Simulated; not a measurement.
# How the conductance of TiC/AlN/NbN changes with thickness, part 2 of 6

Aim: the conductance of TiC/AlN/NbN junctions as the barrier thickens. The lower electrode is TiC rock salt(001), the upper one NbN rock salt(001); the barrier is AlN zinc blende(001) (Al and N faces). In the first transport cell, after relaxation, the nearest pair of electrode and barrier is C–Al at 2.53 Å, at a slant, at the lower face and Nb–N at 2.16 Å, at a slant, at the upper one. All share a net of side 3.087 Å, which strains the lower electrode by +0.8 %, the upper one by -1.2 % and the barrier by -0.8 %, against typed lattice constants near PBE's. The first steps treat the bulk electrodes alone.

PBE DFT, plane waves, PAW files (the session's first sound run).

So far: Starting point; The strained electrode, electrode TiC rock salt(001).

## Step 3: The strained electrode, electrode NbN rock salt(001)

System of this step: NbN. The structure is tetragonal, space group I4/mmm (No. 139). Conventional cell: a = 3.087 Å, b = 3.087 Å, c = 4.458 Å, α = 90.00°, β = 90.00°, γ = 90.00°. Nearest to N lie 6 Nb at 2.18 to 2.23 Å. Nb has 6 N at 2.18 to 2.23 Å nearest. Farther neighbours and most contacts between anions are not listed.

The electrode is held to the junction's net and relaxed along the normal; its spacing is used for the ideal lead layers.

The input, input.yaml:

```yaml
crystal:
  lattice:
    - [3.087, 0.0, 0.0]
    - [0.0, 3.087, 0.0]
    - [0.0, 0.0, 4.4580259131]
  atoms:
    - { symbol: "N", position: [0.0, 0.0, 0.0] }
    - { symbol: Nb, position: [0.5, 0.5, 0.0] }
    - { symbol: "N", position: [0.5, 0.5, 0.5] }
    - { symbol: Nb, position: [0.0, 0.0, 0.5] }
kpoints:
  mp_grid: { grid: [12, 12, 7] }
scf:
  occupations: { method: fermi_dirac, width: 0.1 }
  max_iter: 150
hamiltonian:
  xc: pbe
relax:
  f_tol: 0.01
  max_steps: 40
  cell: { fix: [a, b, angles] }
```

The run is started by

```
> dft run input.yaml --threads 4 --pin off --max-ram 10240MiB --backend cpu --events-out ev --progress --plain --runs-dir out
```

Numbers of over 12 decimals in the logs are rounded to 6 here.

The program printed:

```text
[...]
Crystal: 4 atoms, lattice volume = 42.483 Å³
Basis set: ecut = 420 eV, 831 PW (Γ), exchange–correlation on 48×48×60 points (8 copies of the dense FFT grid, shifted against one another)
Bands: 22, of which v1, the nominal top of the filled ones, is band 18 counted from 1 (17 counted from 0)
Symmetry: 32 space group operations
[...]
k-points: 112 of 1008
[...]
SCF iter   1: F=—  HF=-9876.426005 eV  |F-HF|=—  |Δ(HF+E_count)|=         —  Δρ=1.84e-3  dr2=5.15e-4  ethr=1.77e-3  ⟨swp⟩=5.1  Hψ=23305  notcnv=0
automatic band count: the SCF goes on with 26 bands, as 22 were too few: the levels above may hold too much charge
[...]
SCF iter   2: F=—  HF=-9876.425784 eV  |F-HF|=—  |Δ(HF+E_count)|=   2.21e-4  Δρ=1.11e-3  dr2=2.14e-4  ethr=1.43e-6  ⟨swp⟩=2.1  Hψ=5306  notcnv=0
[...]
SCF iter   6: F=-9876.426175 eV  HF=-9876.426175 eV  |F-HF|=6.55e-10  |Δ(HF+E_count)|=   1.46e-8  Δρ=1.98e-6  dr2=8.51e-10  ethr=5.56e-11  ⟨swp⟩=2.0  Hψ=8546  notcnv=0
SCF 1 converged in 6 iterations: F = -9876.426175 eV  dr2 = 8.51e-10
[...]
relax step   1: F+E_penalty+E_count = -9876.42617524 eV  Δ(F+E_penalty+E_count) = +0.000e0 eV  max|allowed force component| = 4.844e-30 eV/Å  Δτ_max = 0.0000 Å  P = +5.881 GPa  Ω = 42.483 Å³  fix = [a, b, alpha, beta, gamma]  reactions: a +9.633, b +9.633 GPa  (6 SCF iters, dr2 threshold 1.00e-7 eV, accepted)
Crystal: 4 atoms, lattice volume = 42.376 Å³
Bands: 26, of which v1, the nominal top of the filled ones, is band 18 counted from 1 (17 counted from 0)
[...]
SCF iter   6: F=-9876.427007 eV  HF=-9876.427007 eV  |F-HF|=0.00e0  |Δ(HF+E_count)|=  1.56e-10  Δρ=1.83e-7  dr2=9.95e-12  ethr=1.00e-12  ⟨swp⟩=1.0  Hψ=7099  notcnv=0
SCF 2 converged in 6 iterations: F = -9876.427007 eV  dr2 = 9.95e-12
relax step   2: F+E_penalty+E_count = -9876.42700726 eV  Δ(F+E_penalty+E_count) = -8.320e-4 eV  max|allowed force component| = 9.861e-31 eV/Å  Δτ_max = 0.0000 Å  P = +6.660 GPa  Ω = 42.376 Å³  energy of the carried Pulay correction = +2.835e-4 eV  fix = [a, b, alpha, beta, gamma]  reactions: a +9.991, b +9.991 GPa  (6 SCF iters, dr2 threshold 4.00e-7 eV, accepted)
[...]
SCF iter   9: F=-9876.426735 eV  HF=-9876.426735 eV  |F-HF|=3.64e-12  |Δ(HF+E_count)|=  5.46e-12  Δρ=2.27e-10  dr2=1.51e-17  ethr=1.00e-12  ⟨swp⟩=1.1  Hψ=6288  notcnv=0
SCF 3 converged in 9 iterations: F = -9876.426735 eV  dr2 = 1.51e-17
relax step   3: F+E_penalty+E_count = -9876.42673545 eV  Δ(F+E_penalty+E_count) = +2.718e-4 eV  max|allowed force component| = 4.622e-30 eV/Å  Δτ_max = 0.0000 Å  P = +6.650 GPa  Ω = 42.376 Å³  fix = [a, b, alpha, beta, gamma]  reactions: a +9.984, b +9.984 GPa  stress off target by 1.70e-2 GPa on what of the cell is left free  SCF on the basis re-selected at this cell (its energy is not comparable with the rows above)  (9 SCF iters)
basis re-selected at this cell: Δ(F+E_penalty+E_count) = +2.718e-4 eV, ΔP = -0.010 GPa vs the last step (what re-selecting the basis moved, of the pressure what is left beyond the Pulay correction that the steps carried, after the strain that the cell walked since its last selection, with what the two solves' SCF thresholds leave and, on support functions, any second-order correction that the steps lacked; it is no m [...]
SCF converged after 9 iterations
Free energy (F): -9876.426735 eV
[...]
Internal energy: -9876.366860 eV  (E = F + TS)
E sigma→0 (E₀):  -9876.396798 eV
Entropy (-TS):   -0.059875 eV (-14.969 meV/atom)
Fermi energy:    20.603508 eV
[...]
--- Stress (GPa, compression-positive) ---
        9.983860       0.000000       0.000000
        0.000000       9.983860       0.000000
        0.000000       0.000000      -0.017012
  P = ⅓ Tr σ = 6.6502 GPa (66.502 kbar)
--- Relaxed structure (2 steps of the walk, 2 accepted, 1 SCFs on fresh bases) ---
[...]
cell:  # Å, volume = 42.3755 Å³
    - [3.087, 0, 0.0]
    - [0, 3.087, 0.0]
    - [0.0, 0.0, 4.446742]
  atoms:
    - { symbol: N, position: [0.0, 0.0, 0.0] }
    - { symbol: Nb, position: [0.5, 0.5, 0.0] }
    - { symbol: N, position: [0.5, 0.5, 0.5] }
    - { symbol: Nb, position: [0.0, 0.0, 0.5] }
```

Run time: 4.9 s. Hardware: 4 threads of Arm Neoverse V1, shared host; peak memory 0.41 GiB; 18 s of CPU time.

The steps of the relaxation:

```csv
step,energy less that of the first step (eV),largest force component (eV/Å),pressure (GPa),volume (Å³)
1,0.0000,0.0000,5.88,42.48
2,-0.0008,0.0000,6.66,42.38
3*,-0.0006,0.0000,6.65,42.38
```

Relaxation steps marked * repeat the geometry before them on a plane-wave basis chosen anew for their cell, so energy and pressure can jump there.

Forces are held to the 32 operations that the run works with; a distortion that breaks them can't arise in this run.

```csv
"conventional cell, symmetrised",before,after,change
a (Å),3.087,3.087,+0.0 %
b (Å),3.087,3.087,+0.0 %
c (Å),4.458,4.447,-0.3 %
volume (Å³/atom),10.62,10.59,-0.3 %
```

Final coordinates:

```xyz
4
Lattice="3.0870 0.0000 0.0000 0.0000 3.0870 0.0000 0.0000 0.0000 4.4467" Properties=species:S:1:pos:R:3 pbc="T T T"
N     0.0000    0.0000    0.0000
Nb    1.5435    1.5435    0.0000
N     1.5435    1.5435    2.2234
Nb    0.0000    0.0000    2.2234
```

Numbers from this step:

```
free energy  : -9876.4267 eV
Fermi energy : 20.60 eV
pressure     : 6.650 GPa
```

## Step 4: Relaxing the interfaces

System of this step: TiC/AlN/NbN. The cell holds 24 atoms: 4 C, 4 Ti, 4 Al, 8 N and 4 Nb. Cell: a = 3.087 Å, b = 3.087 Å, c = 41.132 Å, α = 90.0°, β = 90.0°, γ = 90.0°. Vacuum lies along c.

Tunnelling depends exponentially on distance, so the interfaces are relaxed first. A short slab in vacuum serves: only the barrier and the layers next to it are taken over, and later cells can add or drop layers in the barrier's middle. The dipole correction removes the field that unlike faces would set up across the vacuum.

The input, input.yaml:

```yaml
crystal:
  lattice:
    - [3.087, 0.0, 0.0]
    - [0.0, 3.087, 0.0]
    - [0.0, 0.0, 41.1321891334]
  atoms:
    - { symbol: C, position: [0.5, 0.5, 0.1944948754] }
    - { symbol: Ti, position: [0.0, 0.0, 0.1944948754] }
    - { symbol: C, position: [0.0, 0.0, 0.2468264678] }
    - { symbol: Ti, position: [0.5, 0.5, 0.2468264678] }
    - { symbol: C, position: [0.5, 0.5, 0.2991580602] }
    - { symbol: Ti, position: [0.0, 0.0, 0.2991580602] }
    - { symbol: C, position: [0.0, 0.0, 0.3514896526] }
    - { symbol: Ti, position: [0.5, 0.5, 0.3514896526] }
    - { symbol: Al, position: [0.5, 0.0, 0.410026268] }
    - { symbol: "N", position: [0.0, 0.0, 0.4369153421] }
    - { symbol: Al, position: [0.0, 0.5, 0.4638044161] }
    - { symbol: "N", position: [0.5, 0.5, 0.4906934901] }
    - { symbol: Al, position: [0.5, 0.0, 0.5175825641] }
    - { symbol: "N", position: [0.0, 0.0, 0.5444716381] }
    - { symbol: Al, position: [0.0, 0.5, 0.5713607122] }
    - { symbol: "N", position: [0.5, 0.5, 0.5982497862] }
    - { symbol: "N", position: [0.0, 0.5, 0.6429307757] }
    - { symbol: Nb, position: [0.5, 0.0, 0.6429307757] }
    - { symbol: "N", position: [0.5, 0.0, 0.6971222253] }
    - { symbol: Nb, position: [0.0, 0.5, 0.6971222253] }
    - { symbol: "N", position: [0.0, 0.5, 0.751313675] }
    - { symbol: Nb, position: [0.5, 0.0, 0.751313675] }
    - { symbol: "N", position: [0.5, 0.0, 0.8055051246] }
    - { symbol: Nb, position: [0.0, 0.5, 0.8055051246] }
kpoints:
  mp_grid: { grid: [8, 8, 1] }
scf:
  occupations: { method: fermi_dirac, width: 0.1 }
  max_iter: 150
hamiltonian:
  xc: pbe
efield:
  axis: 3
  dipole_correction: true
relax:
  f_tol: 0.04
  max_steps: 60
output:
  forces: true
```

The program printed:

```text
[...]
Crystal: 24 atoms, lattice volume = 391.972 Å³
Basis set: ecut = 420 eV, 7713 PW (Γ), exchange–correlation on 48×48×576 points (8 copies of the dense FFT grid, shifted against one another)
Bands: 108, of which v1, the nominal top of the filled ones, is band 84 counted from 1 (83 counted from 0)
Symmetry: 4 space group operations
[...]
k-points: 25 of 64
[...]
SCF iter   1: F=—  HF=-34453.460887 eV  |F-HF|=—  |Δ(HF+E_count)|=         —  Δρ=1.48e-2  dr2=1.15e2  ethr=1.77e-3  p=-0.011 e·Å  D=-4.93e-3 V/Å  ΔV_dip=0.20 eV  dr2_dipole=1.40e2  V_vac-E_F(+/−)=3.86/3.65 eV  ⟨swp⟩=9.2  Hψ=13035  notcnv=0  defer=5
efield: sawtooth ramp at fractional position 0.9500 (placed from the atoms, in the widest stretch of the axis that holds none; the zero of the levels goes with the place), width 0.1000; the density the first Hamiltonian is built on has a dipole p = -0.011 e·Å; the dipole correction subtracts the counter field D = -4.93e-3 V/Å, which shifts the + side's vacuum level by +0.20 eV against the − side's; the planar-averaged density in the ramp window peaks in size at 9.2e-5 e/Å³
[...]
SCF iter   2: F=—  HF=-34452.849375 eV  |F-HF|=—  |Δ(HF+E_count)|=   6.12e-1  Δρ=7.28e-3  dr2=7.93e0  ethr=1.77e-3  p=0.052 e·Å  D=2.42e-2 V/Å  ΔV_dip=-0.99 eV  dr2_dipole=2.57e0  V_vac-E_F(+/−)=2.88/3.87 eV  ⟨swp⟩=3.6  Hψ=3737  notcnv=0  defer=18
[...]
SCF iter   7: F=-34452.745218 eV  HF=-34452.745260 eV  |F-HF|=4.20e-5  |Δ(HF+E_count)|=   2.64e-6  Δρ=6.32e-5  dr2=3.92e-5  ethr=2.38e-8  p=0.041 e·Å  D=1.90e-2 V/Å  ΔV_dip=-0.78 eV  dr2_dipole=1.55e-5  V_vac-E_F(+/−)=3.23/4.01 eV  ⟨swp⟩=3.7  Hψ=10296  notcnv=0
WARN: efield: at this solve's end the planar-averaged density reaches 3.54e-5 e/Å³ inside the ramp window [0.9257, 0.0743] (bound 1e-5 e/Å³); the window's nearer edge stands 4.94 Å from this solve's nearest atom along the axis. Its work functions, free energy, forces, stress, dipole, levels and responses can be off, and this figure does not tell by how much. A short vacuum, a low `basis.ecutwfc` or `basis.ecutrho_ratio` and negative occupations (`scf.occupations.method`) can put density there. See the manual's quickstart, § The vacuum guard
SCF 1 converged in 7 iterations: F = -34452.745218 eV  dr2 = 3.92e-5
[...]
relax step   1: F+E_penalty+E_count = -34452.74521833 eV  Δ(F+E_penalty+E_count) = +0.000e0 eV  max|allowed force component| = 4.316e0 eV/Å  Δτ_max = 0.0000 Å  (7 SCF iters, dr2 threshold 4.00e-5 eV, accepted)
[...]
SCF iter   1: F=—  HF=-34454.411607 eV  |F-HF|=—  |Δ(HF+E_count)|=         —  Δρ=1.15e-2  dr2=1.97e0  ethr=1.25e-3  p=0.041 e·Å  D=1.90e-2 V/Å  ΔV_dip=-0.78 eV  dr2_dipole=1.97e-1  V_vac-E_F(+/−)=3.21/3.99 eV  ⟨swp⟩=1.3  Hψ=10258  notcnv=0  defer=34
efield: sawtooth ramp at fractional position 0.9500 (handed on by an earlier solve), width 0.1000; the density the first Hamiltonian is built on has a dipole p = 0.041 e·Å; the dipole correction subtracts the counter field D = 1.90e-2 V/Å, which shifts the + side's vacuum level by -0.78 eV against the − side's; the planar-averaged density in the ramp window peaks in size at 2.8e-5 e/Å³
[...]
SCF iter   2: F=—  HF=-34454.376797 eV  |F-HF|=—  |Δ(HF+E_count)|=   3.48e-2  Δρ=7.64e-3  dr2=3.61e-1  ethr=1.17e-3  p=0.078 e·Å  D=3.62e-2 V/Å  ΔV_dip=-1.49 eV  dr2_dipole=2.16e-2  V_vac-E_F(+/−)=3.04/4.53 eV  ⟨swp⟩=3.2  Hψ=4770  notcnv=0  defer=36
[...]
SCF iter   7: F=-34454.301664 eV  HF=-34454.301679 eV  |F-HF|=1.42e-5  |Δ(HF+E_count)|=   1.62e-6  Δρ=4.45e-5  dr2=1.83e-5  ethr=5.95e-8  p=0.078 e·Å  D=3.60e-2 V/Å  ΔV_dip=-1.48 eV  dr2_dipole=2.70e-6  V_vac-E_F(+/−)=2.92/4.40 eV  ⟨swp⟩=3.0  Hψ=9943  notcnv=0
[...]
SCF 2 converged in 7 iterations: F = -34454.301664 eV  dr2 = 1.83e-5
relax step   2: F+E_penalty+E_count = -34454.30166435 eV  Δ(F+E_penalty+E_count) = -1.556e0 eV  max|allowed force component| = 2.360e0 eV/Å  Δτ_max = 0.1949 Å  (7 SCF iters, dr2 threshold 1.00e-4 eV, accepted)
[...]
SCF iter   7: F=-34454.616204 eV  HF=-34454.616206 eV  |F-HF|=2.12e-6  |Δ(HF+E_count)|=   1.14e-5  Δρ=4.63e-5  dr2=9.56e-6  ethr=5.95e-8  p=0.071 e·Å  D=3.30e-2 V/Å  ΔV_dip=-1.36 eV  dr2_dipole=4.97e-8  V_vac-E_F(+/−)=3.06/4.41 eV  ⟨swp⟩=3.0  Hψ=10092  notcnv=0
SCF 3 converged in 7 iterations: F = -34454.616204 eV  dr2 = 9.56e-6
relax step   3: F+E_penalty+E_count = -34454.61620431 eV  Δ(F+E_penalty+E_count) = -3.145e-1 eV  max|allowed force component| = 1.165e0 eV/Å  Δτ_max = 0.1948 Å  (7 SCF iters, dr2 threshold 1.00e-4 eV, accepted)
[...]
relax step   4: F+E_penalty+E_count = -34454.72134079 eV  Δ(F+E_penalty+E_count) = -1.051e-1 eV  max|allowed force component| = 4.032e-1 eV/Å  Δτ_max = 0.0895 Å  (6 SCF iters, dr2 threshold 1.00e-4 eV, accepted)
[...]
relax step   5: F+E_penalty+E_count = -34454.73495657 eV  Δ(F+E_penalty+E_count) = -1.362e-2 eV  max|allowed force component| = 1.508e-1 eV/Å  Δτ_max = 0.0723 Å  (7 SCF iters, dr2 threshold 1.95e-5 eV, accepted)
[...]
relax step   6: F+E_penalty+E_count = -34454.73741165 eV  Δ(F+E_penalty+E_count) = -2.455e-3 eV  max|allowed force component| = 5.341e-2 eV/Å  Δτ_max = 0.0112 Å  (5 SCF iters, dr2 threshold 2.72e-6 eV, accepted)
SCF iter   1: F=—  HF=-34454.737273 eV  |F-HF|=—  |Δ(HF+E_count)|=         —  Δρ=2.41e-4  dr2=1.63e-3  ethr=3.71e-6  p=0.074 e·Å  D=3.43e-2 V/Å  ΔV_dip=-1.41 eV  dr2_dipole=2.86e-4  V_vac-E_F(+/−)=3.08/4.49 eV  ⟨swp⟩=2.0  Hψ=4370  notcnv=0  defer=57
[...]
SCF iter   7: F=-34454.737560 eV  HF=-34454.737560 eV  |F-HF|=5.65e-9  |Δ(HF+E_count)|=   4.61e-8  Δρ=1.12e-6  dr2=1.46e-8  ethr=5.95e-11  p=0.074 e·Å  D=3.42e-2 V/Å  ΔV_dip=-1.41 eV  dr2_dipole=2.72e-9  V_vac-E_F(+/−)=3.08/4.49 eV  ⟨swp⟩=4.1  Hψ=8178  notcnv=0
SCF 7 converged in 7 iterations: F = -34454.737560 eV  dr2 = 1.46e-8
relax step   7: F+E_penalty+E_count = -34454.73756009 eV  Δ(F+E_penalty+E_count) = -1.484e-4 eV  max|allowed force component| = 9.600e-3 eV/Å  Δτ_max = 0.0040 Å  (7 SCF iters, accepted)
SCF converged after 7 iterations
Free energy (F): -34454.737560 eV
[...]
Internal energy: -34454.493180 eV  (E = F + TS)
E sigma→0 (E₀):  -34454.615370 eV
Entropy (-TS):   -0.244380 eV (-10.182 meV/atom)
Fermi energy:    7.937105 eV
Dipole field:    D = 0.034291 V/Å  (p = 0.074281 e·Å, saw-weighted, corrected)
Work function:   Φ+ = 3.0792 eV   Φ− = 4.4899 eV
Levels:          The Fermi level and band energies are counted from a zero that moves with the ramp; work functions are not
[...]
--- Forces (eV/Å), atoms counted from 1 ---
  atom   1  C      0.00000000     0.00000000    -0.00071616
  atom   2  Ti     0.00000000     0.00000000    -0.00014140
  atom   3  C      0.00000000     0.00000000     0.00013735
  atom   4  Ti     0.00000000     0.00000000     0.00033077
  atom   5  C      0.00000000     0.00000000    -0.00029206
  atom   6  Ti     0.00000000     0.00000000     0.00049143
  atom   7  C      0.00000000     0.00000000     0.00006287
  atom   8  Ti     0.00000000     0.00000000     0.00157888
  atom   9  Al     0.00000000     0.00000000    -0.00896791
  atom  10  N      0.00000000     0.00000000     0.00960095
  atom  11  Al     0.00000000     0.00000000    -0.00364458
  atom  12  N      0.00000000     0.00000000    -0.00061186
  atom  13  Al     0.00000000     0.00000000    -0.00112107
  atom  14  N      0.00000000     0.00000000     0.00418012
  atom  15  Al     0.00000000     0.00000000    -0.00435087
  atom  16  N      0.00000000     0.00000000     0.00230131
  atom  17  N      0.00000000     0.00000000    -0.00100054
  atom  18  Nb     0.00000000     0.00000000     0.00258267
  atom  19  N      0.00000000     0.00000000    -0.00407289
  atom  20  Nb     0.00000000     0.00000000     0.00241316
  atom  21  N      0.00000000     0.00000000    -0.00746641
  atom  22  Nb     0.00000000     0.00000000     0.00210103
  atom  23  N      0.00000000     0.00000000     0.00100658
  atom  24  Nb     0.00000000     0.00000000     0.00561952
  max |Σ_I F_I| component: 2.09e-5 eV/Å
--- Relaxed structure (7 steps of the walk, 7 accepted, 0 SCFs on fresh bases) ---
  F+E_penalty+E_count = -34454.73756009 eV   max|allowed force component| = 9.600e-3 eV/Å
  atoms:
    - { symbol: C, position: [0.500000, 0.500000, 0.195988] }
    - { symbol: Ti, position: [0.0, 0.0, 0.198865] }
    - { symbol: C, position: [0.0, 0.0, 0.249342] }
    - { symbol: Ti, position: [0.500000, 0.500000, 0.249451] }
    - { symbol: C, position: [0.500000, 0.500000, 0.301879] }
    - { symbol: Ti, position: [0.0, 0.0, 0.301047] }
    - { symbol: C, position: [0.0, 0.0, 0.358184] }
    - { symbol: Ti, position: [0.500000, 0.500000, 0.351786] }
    - { symbol: Al, position: [0.500000, 0.0, 0.407072] }
    - { symbol: N, position: [0.0, 0.0, 0.434939] }
    - { symbol: Al, position: [0.0, 0.500000, 0.461939] }
    - { symbol: N, position: [0.500000, 0.500000, 0.488803] }
    - { symbol: Al, position: [0.500000, 0.0, 0.515905] }
    - { symbol: N, position: [0.0, 0.0, 0.542777] }
    - { symbol: Al, position: [0.0, 0.500000, 0.569927] }
    - { symbol: N, position: [0.500000, 0.500000, 0.596218] }
    - { symbol: N, position: [0.0, 0.500000, 0.647073] }
    - { symbol: Nb, position: [0.500000, 0.0, 0.632938] }
    - { symbol: N, position: [0.500000, 0.0, 0.694970] }
    - { symbol: Nb, position: [0.0, 0.500000, 0.697285] }
    - { symbol: N, position: [0.0, 0.500000, 0.752094] }
    - { symbol: Nb, position: [0.500000, 0.0, 0.751197] }
    - { symbol: N, position: [0.500000, 0.0, 0.809298] }
    - { symbol: Nb, position: [0.0, 0.500000, 0.801807] }
```

The job ended after 3.3 min (4 threads; peak memory 1.7 GiB; 13 min of CPU time).

Relaxation path:

```csv
step,energy less that of the first step (eV),largest force component (eV/Å)
1,0.0000,4.3159
2,-1.5564,2.3602
3,-1.8710,1.1651
4,-1.9761,0.4032
5,-1.9897,0.1508
6,-1.9922,0.0534
7,-1.9923,0.0096
```

The run keeps the 4 symmetry operations that it works with, so distortions that break them were not tested.

The atoms that moved most (Å):

```csv
atom,dx,dy,dz,length
Nb18,0.000,0.000,-0.411,0.411
C7,0.000,0.000,0.275,0.275
Ti2,0.000,0.000,0.180,0.180
N17,0.000,0.000,0.170,0.170
N23,0.000,0.000,0.156,0.156
Nb24,0.000,0.000,-0.152,0.152
Al9,0.000,0.000,-0.122,0.122
C5,0.000,0.000,0.112,0.112
```

This step gave:

| Item | Value |
| --- | --- |
| free energy | -34454.7376 eV |
| Fermi energy | 7.937 eV |

The largest force component on a free atom ends at 0.0096 eV/Å. At one or more of this run's solves the program warned of density in the dipole ramp over its bound, where dipole, forces and levels can be off.

(Continued in part 3 of 6.)

[Logs are printed without paths, hosts, clocks, repeated set-up lines and the standing remarks that a program may print on its own settings, such as how far it seeks lower states.]

[Hosts, paths, dates, database ids (printed as entryN), source tags and the programs' standing remarks are cut or masked in the printed files.]
